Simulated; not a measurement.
# Dielectric response of BaF2 (111) films, part 3 of 3

Aim: the electronic and static ε of fluorite BaF2 (111) from films of several thicknesses in a field.

Plane-wave DFT, PBE, built-in PAW (set soft_1); PAW set soft_1 (the session's first sound run).

So far. Step 22 (Response with the atoms relaxed, 15 atoms, units 5): The induced dipole is that of a conductor 16.71 Å thick. Step 25 (The bulk crystal): The gap is 6.83 eV.

### Step 26. Band edges against the vacuum, levels PBE

This step: plane-wave DFT, PBE, built-in PAW (set soft_1); band edges against the vacuum, bulk levels by PBE; PAW set soft_1.

System of this step: BaF2 (111), 5 units. The cell holds 15 atoms: 10 F and 5 Ba. Its edges and angles: a = 4.384 Å, b = 4.384 Å, c = 34.108 Å, α = 90.0°, β = 90.0°, γ = 120.0°. It derives from BaF2 (fluorite BaF2). Vacuum lies along c.

The averaged potential in the middle of the thickest slab ties the bulk's levels to the vacuum level.

File align.yaml:

```yaml
surface:
  bulk: { run: bulk.run }
  slab: { run: rel5.run, axis: 3 }
  face: plus
  period: 3.57957
```

The run is started by

```
dft align-bands align.yaml -- --threads 4 --pin off
```

Wall time 0.06 s (4 threads of Arm Neoverse V1, shared host).

This step gave:

- ionisation energy: 7.488 eV
- electron affinity: 0.6609 eV
- slab level shift: 0.1413 eV

Check by hand: ionisation energy less affinity, 7.49 − (0.66) = 6.83 eV, is the bulk gap at this level.

The program warns that the averaged potential varies by 0.17 eV in the slab's middle, which these edges carry as an error.

### Step 27. The bulk with HSE06

This step: plane-wave DFT, HSE06, built-in PAW (set soft_1); PAW set soft_1.

System of this step: fluorite BaF2. It takes space group Fm-3m (No. 225, cubic). The conventional cell has a = 6.200 Å, b = 6.200 Å, c = 6.200 Å, α = 90.00°, β = 90.00°, γ = 90.00°. Nearest to Ba lie 8 F at 2.68 Å. Nearest to F lie 4 Ba at 2.68 Å. Farther neighbours and most contacts between anions are not listed.

A hybrid functional removes part of the gap error, and is affordable in the small bulk cell.

File input.yaml:

```yaml
crystal:
  lattice:
    - [0.0, 3.1, 3.1]
    - [3.1, 0.0, 3.1]
    - [3.1, 3.1, 0.0]
  atoms:
    - { symbol: Ba, position: [0.0, 0.0, 0.0] }
    - { symbol: F, position: [0.25, 0.25, 0.25] }
    - { symbol: F, position: [0.75, 0.75, 0.75] }
kpoints:
  mp_grid: { grid: [6, 6, 6] }
hamiltonian:
  xc: hse06
  pseudopotentials: { kind: paw, paw: { folder: soft_1 } }
scf:
  occupations: { method: fixed }
  convergence: { dr2_threshold: 1.0e-08 }
output:
  eigenvalues: true
checkpoint:
  write: bulk-hse.run
  compress: false
  write_wavefunctions: false
```

The run is started by

```
dft run input.yaml --threads 4 --pin off --max-ram 8192MiB --backend cpu --events-out ev --progress --plain --runs-dir out
```

It took 9.2 s on 4 threads; peak memory 1.9 GiB; 31 s of CPU time.

This step gave:

| Property | Result |
| --- | --- |
| gap on the k-mesh | 8.779 eV |

The gap is 8.78 eV.

### Step 28. Band edges against the vacuum, levels HSE06

This step: plane-wave DFT, PBE, built-in PAW (set soft_1); band edges against the vacuum, bulk levels by HSE06; PAW set soft_1.

System of this step: BaF2 (111), 5 units. The cell holds 15 atoms: 10 F and 5 Ba. Cell: a = 4.384 Å, b = 4.384 Å, c = 34.108 Å, α = 90.0°, β = 90.0°, γ = 120.0°. It derives from BaF2 (fluorite BaF2). Vacuum lies along c.

The same line-up with the hybrid's levels.

File align.yaml:

```yaml
surface:
  bulk: { run: bulk.run, levels_from: { run: bulk-hse.run } }
  slab: { run: rel5.run, axis: 3 }
  face: plus
  period: 3.57957
```

The run is started by

```
dft align-bands align.yaml -- --threads 4 --pin off
```

It took 0.08 s on 4 threads.

This step gave:

```yaml
ionisation_energy: 9.059 eV
electron_affinity: 0.2794 eV
```

Check by hand: ionisation energy less affinity, 9.06 − (0.28) = 8.78 eV, is the bulk gap at this level.

The program warns that the averaged potential varies by 0.17 eV in the slab's middle, which these edges carry as an error.

### Step 29. A changed input

This step: plane-wave DFT, PBE, built-in PAW (set soft_1).

System of this step: BaF2 (111), 2 units. The cell holds 6 atoms: 4 F and 2 Ba. Its edges and angles: a = 4.384 Å, b = 4.384 Å, c = 23.369 Å, α = 90.0°, β = 90.0°, γ = 120.0°. It derives from BaF2 (fluorite BaF2). Vacuum lies along c.

An input spoilt on purpose, to show how the run answers: it repeats the earlier run at 0.05 V/Å, 2 units with efield.ramp_position from 0.97 to 0.475, and scf.max_iter set to 80.

File input.yaml:

```yaml
crystal:
  lattice:
    - [4.3840620409, 0.0, 0.0]
    - [-2.1920310205, 3.7967090992, 0.0]
    - [0.0, 0.0, 23.3693575035]
  atoms:
    - { symbol: F, position: [0.6666666667, 0.3333333333, 0.387504197] }
    - { symbol: Ba, position: [0.3333333333, 0.6666666667, 0.4232476283] }
    - { symbol: F, position: [0.0, 0.0, 0.4638723125] }
    - { symbol: F, position: [0.3333333333, 0.6666666667, 0.5361276816] }
    - { symbol: Ba, position: [0.0, 0.0, 0.5767523772] }
    - { symbol: F, position: [0.6666666667, 0.3333333333, 0.6124958034] }
kpoints:
  mp_grid: { grid: [6, 6, 1] }
hamiltonian:
  xc: pbe
  pseudopotentials: { kind: paw, paw: { folder: soft_1 } }
scf:
  occupations: { method: fixed }
  convergence: { dr2_threshold: 1.0e-10 }
  max_iter: 80
efield:
  axis: 3
  dipole_correction: true
  ramp_position: 0.475
  ramp_width: 0.06
  amplitude: 0.05
output:
  write_potential: true
  write_density: true
  volumetric_format: npy
```

The run is started by

```
dft run input.yaml --threads 4 --pin off --max-ram 8192MiB --backend cpu --events-out ev --progress --plain --runs-dir out
```

The job ended after 0.16 s (4 threads; peak memory 0.3 GiB).

The input was rejected at the start.

The program's message: “Error: efield: ion 2 (F) at fractional coordinate 0.4639 along the field axis lies inside the sawtooth ramp with 2 of the planes that the density is read on at each end, [0.4625, 0.5475] — the ramp mu …”

The fault put into the input: the ramp among the atoms.

### Step 30. The same run with other settings

Another changed input: it repeats the earlier run at 0.05 V/Å, 2 units with scf.occupations.method from fixed to cold and scf.occupations.width to 0.2.

input.yaml, as its differences from that of step 29:

```diff
@@ -18,5 +18,4 @@
 scf:
-  occupations: { method: fixed }
+  occupations: { method: cold, width: 0.2 }
   convergence: { dr2_threshold: 1.0e-10 }
-  max_iter: 80
 efield:
@@ -24,3 +23,3 @@
   dipole_correction: true
-  ramp_position: 0.475
+  ramp_position: 0.97
   ramp_width: 0.06
```

Elapsed: 3.6 s, on 4 threads; peak memory 0.58 GiB.

| quantity | this run | earlier run | difference |
| --- | --- | --- | --- |
| dipole along the normal (e·Å) | 0.01948 | 0.01948 | 6.7e-7 |
| gap on the k-mesh (eV) | 6.091 | 6.091 | 1.2e-6 |

Nothing in the table moves by 0.01 in its unit (for the dipole 0.5 % and 5e-5 e·Å).

The change did no harm here.

### Step 31. Summary of results

| Item | Value |
| --- | --- |
| electronic ε from the thickness series | 2.34 |
| static ε from the thickness series | 9.03 |
| local electronic ε, middle of 5 units | 2.34 |
| ionisation energy, levels by PBE | 7.49 eV |
| electron affinity, levels by PBE | 0.661 eV |
| ionisation energy, levels by HSE06 | 9.06 eV |
| electron affinity, levels by HSE06 | 0.279 eV |

**Reading.** The films give an electronic ε of 2.34 and a static ε of 9.03. The slope of the series and the field inside the thickest film give 2.34 and 2.34, in agreement. Ions raise ε from 2.34 to 9.03. HSE06 levels deepen the valence edge by 1.57 eV on the same PBE surface dipole. The alignment warns that the averaged potential still varies by 0.17 eV in the slab's middle, which the band edges carry as an error. The in-plane lattice constants are held at typed bulk values. Semilocal functionals tend to overestimate the electronic ε a little.

[Logs are printed without paths, hosts, clocks, repeated set-up lines and the standing remarks that a program may print on its own settings, such as how far it seeks lower states.]

[Hosts, paths, dates, database ids (printed as entryN), source tags and the programs' standing remarks are cut or masked in the printed files.]

[Maps of the electrostatic potential energy from the program leave out the sawtooth potential of an applied field or a dipole correction, so their vacuum need not be flat; planar profiles and work functions include it.]
